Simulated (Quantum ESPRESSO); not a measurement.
# Angle-resolved view of the (110) face of zinc-blende InP (14-atom slab), part 3 of 4

Aim: the bands that angle-resolved photoemission would see on the (110) face of zinc-blende InP (14-atom slab), and the vacuum level. Spin–orbit coupling is left out of the bands unless a step names it.

Quantum ESPRESSO 7.5; DFT, PBEsol, plane waves, ultrasoft GBRV pseudopotentials, scalar-relativistic.

So far, gap on the k-mesh (eV): step 3 (self-consistent run) 0.940.

**5. Projected DOS and spectra**

projwfc.x splits the states by atom and shell, which the spectra need, since each shell has its own cross section.

projwfc.in

```
&projwfc
  prefix = 'pes'
  outdir = './tmp'
  filpdos = 'pes'
  ngauss = 0
  degauss = 0.00882
  DeltaE = 0.05
  Emin = -28.17
  Emax = 13.83
/
```

Launch:

```sh
OMP_NUM_THREADS=1 mpirun -n 4 projwfc.x -in projwfc.in > projwfc.out
```

Log:

```text
[banner, memory and clock lines left out]
Program PROJWFC v.7.5 starts

          URL

     ./tmp/pes.save/

     IMPORTANT: XC functional enforced from input :
     Exchange-correlation= PBESOL
                           (   1   4  10   8   0   0   0)
     Any further DFT definition will be discarded
     Please, verify this is what you really want

     negative rho (up, down):  3.571E-04 0.000E+00

     Gaussian broadening (read from input): ngauss,degauss=   0    0.008820

     Calling projwave ....
     one sub-group per band group will be used

     linear algebra parallelized on   4 procs

  Problem Sizes
  natomwfc =           91
  nx       =           46
  nbnd     =           84
  nkstot   =           16
  npwx     =         4755
  nkb      =          252

     Atomic states used for projection
     (read from pseudopotential files):

     state #   1: atom   1 (P  ), wfc  1 (l=0 m= 1)
     state #   2: atom   1 (P  ), wfc  2 (l=1 m= 1)
     state #   3: atom   1 (P  ), wfc  2 (l=1 m= 2)
     state #   4: atom   1 (P  ), wfc  2 (l=1 m= 3)
     state #   5: atom   2 (In ), wfc  1 (l=2 m= 1)
     state #   6: atom   2 (In ), wfc  1 (l=2 m= 2)
     state #   7: atom   2 (In ), wfc  1 (l=2 m= 3)
     state #   8: atom   2 (In ), wfc  1 (l=2 m= 4)
     state #   9: atom   2 (In ), wfc  1 (l=2 m= 5)
     state #  10: atom   2 (In ), wfc  2 (l=0 m= 1)
     state #  11: atom   2 (In ), wfc  3 (l=1 m= 1)
     state #  12: atom   2 (In ), wfc  3 (l=1 m= 2)
     state #  13: atom   2 (In ), wfc  3 (l=1 m= 3)
     state #  14: atom   3 (In ), wfc  1 (l=2 m= 1)
     state #  15: atom   3 (In ), wfc  1 (l=2 m= 2)
     state #  16: atom   3 (In ), wfc  1 (l=2 m= 3)
     state #  17: atom   3 (In ), wfc  1 (l=2 m= 4)
     state #  18: atom   3 (In ), wfc  1 (l=2 m= 5)
     state #  19: atom   3 (In ), wfc  2 (l=0 m= 1)
     state #  20: atom   3 (In ), wfc  3 (l=1 m= 1)
[...]
state #  23: atom   4 (P  ), wfc  1 (l=0 m= 1)
     state #  24: atom   4 (P  ), wfc  2 (l=1 m= 1)
     state #  25: atom   4 (P  ), wfc  2 (l=1 m= 2)
     state #  26: atom   4 (P  ), wfc  2 (l=1 m= 3)
[...]
state #  36: atom   6 (P  ), wfc  1 (l=0 m= 1)
     state #  37: atom   6 (P  ), wfc  2 (l=1 m= 1)
     state #  38: atom   6 (P  ), wfc  2 (l=1 m= 2)
     state #  39: atom   6 (P  ), wfc  2 (l=1 m= 3)
[...]
state #  49: atom   8 (P  ), wfc  1 (l=0 m= 1)
     state #  50: atom   8 (P  ), wfc  2 (l=1 m= 1)
     state #  51: atom   8 (P  ), wfc  2 (l=1 m= 2)
     state #  52: atom   8 (P  ), wfc  2 (l=1 m= 3)
[...]
state #  75: atom  12 (P  ), wfc  1 (l=0 m= 1)
     state #  76: atom  12 (P  ), wfc  2 (l=1 m= 1)
     state #  77: atom  12 (P  ), wfc  2 (l=1 m= 2)
     state #  78: atom  12 (P  ), wfc  2 (l=1 m= 3)
[...]
state #  80: atom  13 (In ), wfc  1 (l=2 m= 2)
     state #  81: atom  13 (In ), wfc  1 (l=2 m= 3)
     state #  82: atom  13 (In ), wfc  1 (l=2 m= 4)
     state #  83: atom  13 (In ), wfc  1 (l=2 m= 5)
     state #  84: atom  13 (In ), wfc  2 (l=0 m= 1)
     state #  85: atom  13 (In ), wfc  3 (l=1 m= 1)
     state #  86: atom  13 (In ), wfc  3 (l=1 m= 2)
     state #  87: atom  13 (In ), wfc  3 (l=1 m= 3)
     state #  88: atom  14 (P  ), wfc  1 (l=0 m= 1)
     state #  89: atom  14 (P  ), wfc  2 (l=1 m= 1)
     state #  90: atom  14 (P  ), wfc  2 (l=1 m= 2)
     state #  91: atom  14 (P  ), wfc  2 (l=1 m= 3)

 k =   0.0000000000  0.0000000000  0.0000000000
==== e(   1) =   -12.97382 eV ====
     psi = 0.205*[#  40]+0.164*[#  27]+0.164*[#  53]+0.078*[#  43]+0.049*[#  30]
          +0.049*[#  56]+0.041*[#   5]+0.041*[#  79]+0.033*[#  29]+0.033*[#  55]
          +0.025*[#  49]+0.024*[#  14]+0.024*[#  66]+0.011*[#  36]+0.011*[#  62]
          +0.009*[#   8]+0.009*[#  82]+0.007*[#  17]+0.007*[#  69]+0.002*[#  48]
          +0.001*[#   1]+0.001*[#  23]+0.001*[#  75]+0.001*[#  88]+0.001*[#  16]
          +0.001*[#  68]
    |psi|^2 = 0.999
==== e(   2) =   -12.96639 eV ====
     psi = 0.357*[#   7]+0.357*[#  81]+0.061*[#   5]+0.061*[#  79]+0.017*[#   8]
          +0.017*[#  82]+0.016*[#  27]+0.016*[#  53]+0.015*[#  29]+0.015*[#  55]
          +0.007*[#  16]+0.007*[#  68]+0.006*[#  23]+0.006*[#  75]+0.005*[#  30]
          +0.005*[#  56]+0.005*[#   1]+0.005*[#  88]+0.004*[#  40]+0.002*[#  14]
          +0.002*[#  66]+0.002*[#  43]
    |psi|^2 = 0.999
==== e(   3) =   -12.96585 eV ====
     psi = 0.355*[#   7]+0.355*[#  81]+0.076*[#   5]+0.076*[#  79]+0.021*[#   8]
          +0.021*[#  82]+0.014*[#  29]+0.014*[#  55]+0.007*[#  27]+0.007*[#  53]
          +0.006*[#  16]+0.006*[#  68]+0.006*[#   1]+0.006*[#  88]+0.005*[#  23]
          +0.005*[#  75]+0.003*[#  30]+0.003*[#  56]+0.001*[#  42]
    |psi|^2 = 0.999
==== e(   4) =   -12.93635 eV ====
     psi = 0.125*[#   5]+0.125*[#  79]+0.120*[#  27]+0.120*[#  53]+0.086*[#  42]
          +0.065*[#  14]+0.065*[#  66]+0.040*[#  30]+0.040*[#  56]+0.037*[#   8]
          +0.037*[#  82]+0.025*[#  17]+0.025*[#  69]+0.010*[#  36]+0.010*[#  62]
          +0.009*[#   7]+0.009*[#  81]+0.009*[#  23]+0.009*[#  75]+0.008*[#  29]
          +0.008*[#  55]+0.004*[#   1]+0.004*[#  88]+0.001*[#  46]
    |psi|^2 = 0.999
==== e(   5) =   -12.91206 eV ====
     psi = 0.155*[#   5]+0.155*[#  79]+0.127*[#  29]+0.127*[#  55]+0.069*[#  40]
          +0.055*[#   8]+0.055*[#  82]+0.039*[#  14]+0.039*[#  66]+0.032*[#  43]
          +0.020*[#   7]+0.020*[#  81]+0.019*[#  17]+0.019*[#  69]+0.011*[#  49]
          +0.010*[#  23]+0.010*[#  75]+0.006*[#  16]+0.006*[#  68]+0.005*[#   1]
          +0.005*[#  88]+0.002*[#  27]+0.002*[#  53]+0.001*[#   2]+0.001*[#  89]
          +0.001*[#  33]+0.001*[#  59]
    |psi|^2 = 0.999
==== e(   6) =   -12.87664 eV ====
     psi = 0.341*[#  42]+0.088*[#   5]+0.088*[#  79]+0.054*[#  29]+0.054*[#  55]
[...]
+0.002*[#   1]+0.002*[#  88]+0.001*[#  46]
    |psi|^2 = 1.000
==== e(   7) =   -12.82716 eV ====
     psi = 0.147*[#   5]+0.147*[#  79]+0.107*[#  29]+0.107*[#  55]+0.071*[#   7]
[...]
|psi|^2 = 0.999
==== e(   8) =   -12.81505 eV ====
     psi = 0.146*[#   5]+0.146*[#  79]+0.113*[#   8]+0.113*[#  82]+0.090*[#  29]
[...]
+0.001*[#  63]
    |psi|^2 = 1.000
==== e(   9) =   -12.81013 eV ====
     psi = 0.326*[#   9]+0.326*[#  83]+0.085*[#  18]+0.085*[#  70]+0.035*[#  31]
[...]
|psi|^2 = 0.999
==== e(  10) =   -12.80896 eV ====
     psi = 0.359*[#   9]+0.359*[#  83]+0.087*[#  18]+0.087*[#  70]+0.028*[#   6]
[...]
+0.003*[#   3]+0.003*[#  90]+0.002*[#  25]+0.002*[#  77]
    |psi|^2 = 0.999
==== e(  11) =   -12.79526 eV ====
[...]
|psi|^2 = 0.999
==== e(  16) =   -12.74581 eV ====
     psi = 0.251*[#  42]+0.102*[#  30]+0.102*[#  56]+0.084*[#  29]+0.084*[#  55]
[...]
+0.001*[#   7]+0.001*[#  81]
    |psi|^2 = 0.999
[...]
+0.009*[#  54]+0.003*[#   3]+0.003*[#  90]
[...]
+0.001*[#  52]+0.001*[#  65]
[...]
+0.002*[#  15]+0.002*[#  38]+0.002*[#  64]+0.002*[#  67]
[...]
+0.004*[#  55]+0.002*[#  52]+0.002*[#  39]+0.002*[#  65]
[...]
+0.006*[#  82]+0.003*[#  17]+0.003*[#  69]
[...]
+0.001*[#  31]+0.001*[#  57]
[...]
+0.003*[#  67]
[...]
+0.003*[#  17]+0.003*[#  69]+0.001*[#   8]+0.001*[#  82]
[...]
+0.003*[#  67]+0.002*[#   6]+0.002*[#  80]
[...]
+0.010*[#  81]+0.009*[#  42]+0.007*[#  17]+0.007*[#  69]
[...]
+0.002*[#  70]
[...]
+0.004*[#  54]+0.001*[#  31]+0.001*[#  57]
[...]
+0.006*[#  54]+0.006*[#  41]
[...]
+0.001*[#  59]
[...]
+0.002*[#  29]+0.002*[#  55]
[...]
+0.001*[#  66]+0.001*[#   5]+0.001*[#  79]
[...]
+0.001*[#   8]+0.001*[#  39]+0.001*[#  65]
[...]
+0.001*[#  66]+0.001*[#  91]
[...]
+0.001*[#   5]+0.001*[#  79]
[...]
+0.002*[#  89]
[...]
+0.001*[#  20]+0.001*[#  23]+0.001*[#  72]+0.001*[#  75]
[...]
+0.002*[#  55]+0.001*[#  81]
[...]
+0.001*[#  16]+0.001*[#  68]
[...]
+0.002*[#  29]+0.002*[#  55]+0.001*[#  16]+0.001*[#  68]
[...]
+0.001*[#  20]+0.001*[#  72]
[...]
+0.002*[#  59]+0.001*[#  32]+0.001*[#  58]
[...]
+0.001*[#  61]+0.001*[#  22]+0.001*[#  74]
[...]
+0.001*[#  31]+0.001*[#  57]
[...]
+0.042*[#  34]+0.042*[#  60]+0.001*[#  18]+0.001*[#  70]
[...]
+0.001*[#  18]+0.001*[#  70]
[...]
+0.001*[#  16]+0.001*[#  40]+0.001*[#  43]+0.001*[#  68]
[...]
+0.001*[#  14]+0.001*[#  66]+0.001*[#  23]+0.001*[#  75]
[...]
+0.001*[#  83]
[...]
+0.002*[#   9]+0.002*[#  83]+0.001*[#  31]+0.001*[#  57]
[...]
+0.001*[#  71]+0.001*[#  82]
[...]
+0.002*[#  66]+0.002*[#  87]+0.001*[#  43]
[...]
+0.001*[#  83]
[...]
+0.003*[#  63]+0.002*[#  48]+0.001*[#  26]+0.001*[#  78]
[...]
+0.001*[#  87]
[...]
+0.003*[#  71]
[...]
+0.004*[#  35]+0.004*[#  61]+0.003*[#  33]+0.003*[#  59]
[...]
+0.001*[#  72]
[...]
+0.001*[#  84]
[...]
+0.002*[#  62]+0.002*[#  91]
[...]
+0.002*[#  78]+0.002*[#  35]+0.002*[#  61]
[...]
+0.001*[#  52]+0.001*[#  26]+0.001*[#  78]
[...]
+0.002*[#  89]+0.002*[#  19]+0.002*[#  71]
[...]
k =   0.0000000000  0.1178510936  0.0000000000
[...]
+0.001*[#  48]
[...]
+0.002*[#  64]
[...]
+0.003*[#  83]
[...]
k =   0.0000000000  0.2357021872  0.0000000000
[...]
+0.001*[#  17]+0.001*[#  69]
[...]
+0.002*[#  67]
[...]
+0.003*[#  81]+0.003*[#  43]+0.002*[#  27]+0.002*[
[... cut ...]
[...]
+0.001*[#  26]+0.001*[#  78]
[...]
+0.002*[#  83]
[...]
+0.001*[#   7]+0.001*[#  81]
[...]
+0.003*[#  17]+0.003*[#  69]
[...]
+0.002*[#  29]+0.002*[#  55]+0.001*[#  18]+0.001*[#  70]
[...]
+0.004*[#   9]+0.004*[#  83]
[...]
+0.005*[#  54]+0.004*[#   9]+0.004*[#  83]+0.001*[#  43]
[...]
+0.001*[#  82]
[...]
+0.001*[#  89]
[...]
+0.002*[#  37]+0.002*[#  63]+0.002*[#  89]
[...]
+0.001*[#  24]+0.001*[#  76]+0.001*[#   8]+0.001*[#  82]
[...]
+0.002*[#   6]+0.002*[#  80]+0.002*[#  51]+0.002*[#  48]
[...]
+0.002*[#  77]+0.001*[#  22]+0.001*[#  74]
[...]
+0.001*[#  13]+0.001*[#  87]
[...]
+0.001*[#  54]+0.001*[#  86]
[...]
+0.002*[#  70]+0.001*[#  11]+0.001*[#  85]
[...]
+0.002*[#  85]
[...]
+0.004*[#  12]+0.004*[#  86]+0.002*[#  46]
[...]
+0.006*[#  38]+0.006*[#  64]+0.001*[#  49]
[...]
+0.004*[#  71]+0.004*[#  36]+0.004*[#  62]+0.003*[#  40]
[...]
+0.001*[#  91]
[...]
+0.003*[#  27]+0.003*[#  53]+0.001*[#  10]+0.001*[#  84]
[...]
+0.006*[#  71]+0.004*[#   1]+0.004*[#  88]+0.001*[#  42]
[...]
+0.002*[#  45]+0.001*[#   1]+0.001*[#  88]
[...]
==== e(  60) =    -0.01398 eV ====
     psi = 0.203*[#   4]+0.203*[#  91]+0.075*[#  37]+0.075*[#  63]+0.047*[#  20]
[...]
+0.001*[#  66]+0.001*[#  36]+0.001*[#  62]
    |psi|^2 = 0.994
==== e(  61) =     0.01968 eV ====
     psi = 0.265*[#  50]+0.182*[#  24]+0.182*[#  76]+0.085*[#  33]+0.085*[#  59]
[...]
+0.002*[#  64]
    |psi|^2 = 0.996
==== e(  62) =     0.43098 eV ====
     psi = 0.223*[#   2]+0.223*[#  89]+0.101*[#   4]+0.101*[#  91]+0.052*[#  12]
[...]
|psi|^2 = 0.991
==== e(  63) =     0.60295 eV ====
     psi = 0.256*[#   2]+0.256*[#  89]+0.085*[#  37]+0.085*[#  63]+0.042*[#   4]
[...]
+0.001*[#  68]
    |psi|^2 = 0.992
==== e(  64) =     2.67383 eV ====
     psi = 0.188*[#  11]+0.188*[#  85]+0.065*[#  13]+0.065*[#  87]+0.061*[#  21]
[...]
+0.002*[#  32]+0.002*[#  58]+0.001*[#  18]+0.001*[#  70]
    |psi|^2 = 0.935
==== e(  65) =     2.81574 eV ====
     psi = 0.220*[#  11]+0.220*[#  85]+0.066*[#  21]+0.066*[#  73]+0.052*[#  13]
[...]
+0.004*[#  78]+0.003*[#  10]+0.003*[#  84]
    |psi|^2 = 0.937
==== e(  66) =     3.65523 eV ====
     psi = 0.065*[#  47]+0.065*[#  10]+0.065*[#  84]+0.050*[#  11]+0.050*[#  85]
          +0.047*[#  33]+0.047*[#  59]+0.045*[#  13]+0.045*[#  87]+0.044*[#   3]
          +0.044*[#  90]+0.032*[#  26]+0.032*[#  78]+0.031*[#  32]+0.031*[#  58]
          +0.029*[#  49]+0.024*[#  24]+0.024*[#  76]+0.016*[#  23]+0.016*[#  75]
          +0.016*[#  35]+0.016*[#  61]+0.008*[#  21]+0.008*[#  73]+0.008*[#  38]
          +0.008*[#  64]+0.006*[#  52]
    |psi|^2 = 0.875
==== e(  67) =     3.72549 eV ====
     psi = 0.115*[#  10]+0.115*[#  84]+0.075*[#  24]+0.075*[#  76]+0.074*[#   3]
          +0.074*[#  90]+0.050*[#  13]+0.050*[#  87]+0.039*[#  32]+0.039*[#  58]
          +0.021*[#  50]+0.018*[#  38]+0.018*[#  64]+0.012*[#  23]+0.012*[#  75]
          +0.010*[#  26]+0.010*[#  78]+0.010*[#  11]+0.010*[#  85]+0.009*[#  33]
          +0.009*[#  59]+0.008*[#  21]+0.008*[#  73]+0.003*[#  35]+0.003*[#  61]

    |psi|^2 = 0.871
==== e
```

Elapsed: 4.5 s, on 4 MPI ranks of Arm Neoverse V1, shared host; 18 s of CPU time.

This step gave:

```yaml
zero_of_energy: valence-band maximum
gap_from_the_dos_mesh: 0.94 eV
share_of_occupied_states_in_no_projected_shell: 0.0018 of the occupied states in the window
```

The DOS has structure finer than the step of the table below, so its rows give means over 0.5 eV, whole bins alone (the curve runs from -14.7 to 4.81 eV). Peaks (eV: height): total -14.09: 182; P 3p -5.39: 6.61, -2.19: 8.06, -1.29: 8.66, -0.89: 8.31; In 5p -2.59: 3.10, -2.19: 4.08, 2.21: 3.80, 4.61: 6.77; P 3s -14.29: 2.32, -9.29: 6.85, 2.61: 0.978; In 5s -9.59: 1.25, -5.49: 5.86, 2.71: 3.24.

The DOS by E, zero at the valence-band maximum; means over each step; values in states/eV/cell:

```tsv
E (eV)	total	P 3p	In 5p	P 3s	In 5s	In 4d
-14.0	114	0.637	0.0943	0.544	0.0254	112
-13.5	1.18	0.00265	3.0e-4	3.7e-4	4.6e-5	1.18
-13.0	0	0	0	0	0	0
-12.5	0	0	0	0	0	0
-12.0	0	0	0	0	0	0
-11.5	0.271	0.00467	0.00968	0.167	0.0864	0.00315
-11.0	1.75	0.0596	0.128	1.04	0.484	0.0384
-10.5	3.37	0.151	0.396	1.97	0.733	0.116
-10.0	5.51	0.213	0.834	3.32	0.883	0.250
-9.5	9.76	0.233	1.78	6.24	0.995	0.508
-9.0	6.94	0.0961	1.46	4.71	0.320	0.353
-8.5	0.377	0.00378	0.0822	0.263	0.00955	0.0179
-8.0	0	0	0	0	0	0
-7.5	0	0	0	0	0	0
-7.0	0	0	0	0	0	0
-6.5	0	0	0	0	0	0
-6.0	0.489	0.230	0.0502	0.0103	0.194	0.00126
-5.5	10.0	4.66	0.762	0.378	4.10	0.0438
-5.0	6.43	2.90	0.550	0.420	2.48	0.0455
-4.5	3.92	1.75	0.398	0.372	1.34	0.0353
-4.0	2.75	1.23	0.296	0.359	0.820	0.0295
-3.5	2.78	1.32	0.493	0.330	0.602	0.0264
-3.0	7.09	4.14	2.31	0.193	0.363	0.0511
-2.5	9.07	5.43	2.83	0.264	0.451	0.0645
-2.0	11.4	7.20	3.51	0.186	0.333	0.0855
-1.5	11.8	7.95	3.26	0.151	0.239	0.104
-1.0	10.3	7.56	2.33	0.189	0.119	0.103
-0.5	7.01	5.67	1.01	0.161	0.0527	0.0822
0.0	0.952	0.808	0.108	0.00941	0.00547	0.0153
0.5	0.00611	0.00202	7.5e-4	8.9e-4	0.00203	0
1.0	0.376	0.0449	0.184	0.0485	0.0724	0.00143
1.5	3.80	0.586	1.87	0.369	0.717	0.0136
2.0	6.87	1.58	2.74	0.537	1.43	0.0263
2.5	10.9	3.14	3.02	0.857	2.72	0.0398
3.0	9.27	3.02	2.29	0.521	2.28	0.0304
3.5	8.28	2.33	2.66	0.458	1.64	0.0187
4.0	7.51	1.68	3.31	0.332	0.785	0.0159
4.5	11.3	2.23	5.60	0.252	0.542	0.0241
```

Sums over each group's atoms; a table of it gives point samples, which can step over narrow peaks. Table of DOS of the group by E, zero at the valence-band maximum; 7 of 25 lines; values in states/eV:

```tsv
E (eV)	other layers: P 3p	other layers: In 5p	other layers: P 3s	layer 3: P 3p	layer 2: P 3p	middle: P 3p	layer 1: P 3p
-14	0.360	0.0315	0.129	0.147	0.136	0.135	0.0766
-13	0	0	0	0	0	0	0
-12	0	0	0	0	0	0	0
-11	0.0234	0.0498	0.427	0.0108	0.00697	0.0138	0.00563
-10	0.0858	0.318	1.24	0.0359	0.0303	0.0270	0.0197
-9	0.0472	0.700	2.28	0.00794	0.0146	0.00527	0.0247
-8	0	0	0	0	0	0	0
-7	0	0	0	0	0	0	0
-6	0.0479	0.0126	0.00184	0.0267	0.0133	0.0201	0.00791
-5	1.22	0.200	0.173	0.329	0.553	0.314	0.338
-4	0.537	0.133	0.151	0.144	0.223	0.151	0.170
-3	1.68	0.961	0.0576	0.683	0.732	0.787	0.269
-2	3.07	1.54	0.0822	1.17	1.07	1.15	0.830
-1	3.26	0.959	0.0795	0.830	0.850	0.681	1.58
0	0.197	0.0269	9.5e-4	0.0571	0.0830	0.0457	0.0574
1	0.0265	0.0819	0.0198	0.00378	0.00214	0.00220	0.0206
2	0.615	1.12	0.194	0.0885	0.192	0.165	0.334
3	1.30	0.831	0.198	0.389	0.382	0.308	0.531
4	0.614	1.33	0.120	0.188	0.184	0.276	0.243
```

Simulated valence spectra by photon energy, shown to 13 eV, since a deeper line would dwarf them at some energies; the 100 % can be that line's tail at the edge; this run's widths, added to any smearing of the DOS itself: Gaussian 0.2 eV, Lorentzian 0.2 eV plus 0.05 an eV of depth. The intensity by binding energy, zero at the valence-band maximum; values in % of the maximum within 13 eV:

```tsv
binding energy (eV)	21.2 eV	150 eV	1486.7 eV	5414.7 eV	8047.8 eV
-1.0	2.26	2.83	0.940	1.23	1.49
-0.5	4.09	4.86	1.19	1.59	1.97
0.0	15.5	17.8	2.49	3.26	4.07
0.5	65.7	75.8	7.86	10.6	13.5
1.0	91.5	97.9	10.8	16.5	21.8
1.5	99.0	96.5	12.1	20.4	27.8
2.0	91.1	83.7	11.8	21.6	30.2
2.5	71.7	65.4	10.4	20.4	29.2
3.0	53.6	49.4	8.61	17.3	25.0
3.5	25.0	29.8	6.52	14.8	22.7
4.0	19.8	27.8	6.76	16.6	26.2
4.5	23.6	34.2	8.43	22.4	36.3
5.0	32.1	46.4	11.4	32.7	54.2
5.5	35.4	49.0	12.6	37.6	63.1
6.0	10.5	15.6	5.45	12.7	20.0
6.5	3.97	7.40	3.93	6.65	9.28
7.0	2.61	6.23	4.07	6.03	7.81
7.5	2.41	7.02	4.81	6.91	8.70
8.0	3.15	10.3	6.40	9.61	12.2
8.5	6.81	22.7	11.0	18.6	24.4
9.0	16.9	54.2	22.7	42.5	57.6
9.5	19.8	62.6	28.3	54.6	75.1
10.0	14.0	46.7	24.3	44.8	61.4
10.5	8.57	32.9	21.0	35.1	46.7
11.0	4.59	23.8	20.4	29.0	36.2
11.5	-	19.1	23.4	27.3	30.7
12.0	-	21.5	32.6	34.3	35.7
12.5	-	32.4	53.7	54.4	55.0
```

Maxima picked by a test of local sharpness, so broad peaks and shoulders can be missing; peaks within 0.45 eV of a curve's cut are left out. Valence peaks, by row:

```tsv
photon energy (eV)	binding energy (eV)	height (% of the maximum within 13 eV)	main shell	its share (%)
21.2	9.363	20.21	In 5p	52.6
21.2	5.363	38.75	P 3p	82.54
21.2	1.363	100	P 3p	74.03
150	14.11	355.5	In 4d	97.71
150	9.363	63.6	P 3s	81.31
150	5.313	54.18	P 3p	68.18
150	1.263	100	P 3p	92.29
1487	14.11	619	In 4d	99.71
1487	9.463	28.38	P 3s	50.19
1487	5.363	13.52	In 5s	48.73
1487	1.413	12.1	P 3p	44.92
5415	14.11	614.5	In 4d	99.35
5415	9.463	54.65	P 3s	58.91
5415	5.363	40.47	In 5s	76.94
5415	2.113	22.08	In 5p	48.99
8048	14.11	611	In 4d	99.07
8048	9.513	75.17	P 3s	59.36
8048	5.363	68	In 5s	83.14
8048	2.163	31.09	In 5p	50.22
```

The intensity has structure finer than the step of the table below, so its rows give means over 1 eV, whole bins alone (the curve runs from -14.7 to 1.41 eV). Peaks (eV: height): P K-beta -5.3: 41.3, -1.4: 100.0; P K-beta, E along x -5.3: 45.6, -1.7: 97.2; P K-beta, E along y -5.3: 42.0, -1.2: 102; P K-beta, E along z -1.3: 107; P L2,3 -9.4: 99.9.

Shapes are the site's partial DOS without matrix elements, which overweights lines from ligand s bands. The intensity by emission energy less the core level's binding energy, zero at the valence-band maximum; means over each step; values in % of the unpolarised maximum:

```tsv
emission energy less the core level's binding energy (eV)	P K-beta	P K-beta, E along x	P K-beta, E along y	P K-beta, E along z	P L2,3
-14	2.77	2.87	2.77	2.67	7.87
-13	1.34	1.38	1.34	1.30	2.89
-12	1.05	1.07	1.04	1.03	5.35
-11	1.79	1.82	1.76	1.80	24.8
-10	2.97	3.05	2.94	2.91	69.6
-9	2.67	2.81	2.63	2.57	72.1
-8	2.49	2.65	2.50	2.33	10.1
-7	4.72	5.13	4.85	4.18	2.91
-6	19.9	22.0	20.9	16.8	3.49
-5	37.1	41.0	37.1	33.1	9.03
-4	28.8	29.8	28.2	28.3	7.86
-3	54.8	56.4	54.7	53.4	5.81
-2	89.5	91.9	85.4	91.2	4.57
-1	91.6	78.8	95.1	101	4.28
0	34.0	28.8	35.4	37.8	1.10
```

(Part 3 of 4 ends here.)

[Logs are printed without paths, hosts, clocks, repeated set-up lines and the standing remarks that a program may print on its own settings, such as how far it seeks lower states.]

[Hosts, paths, dates, database ids (printed as entryN), source tags and the programs' standing remarks are cut or masked in the printed files.]

[Maps of the electrostatic potential energy from the unnamed code leave out the sawtooth potential of an applied field or a dipole correction, so their vacuum need not be flat; work functions include it.]
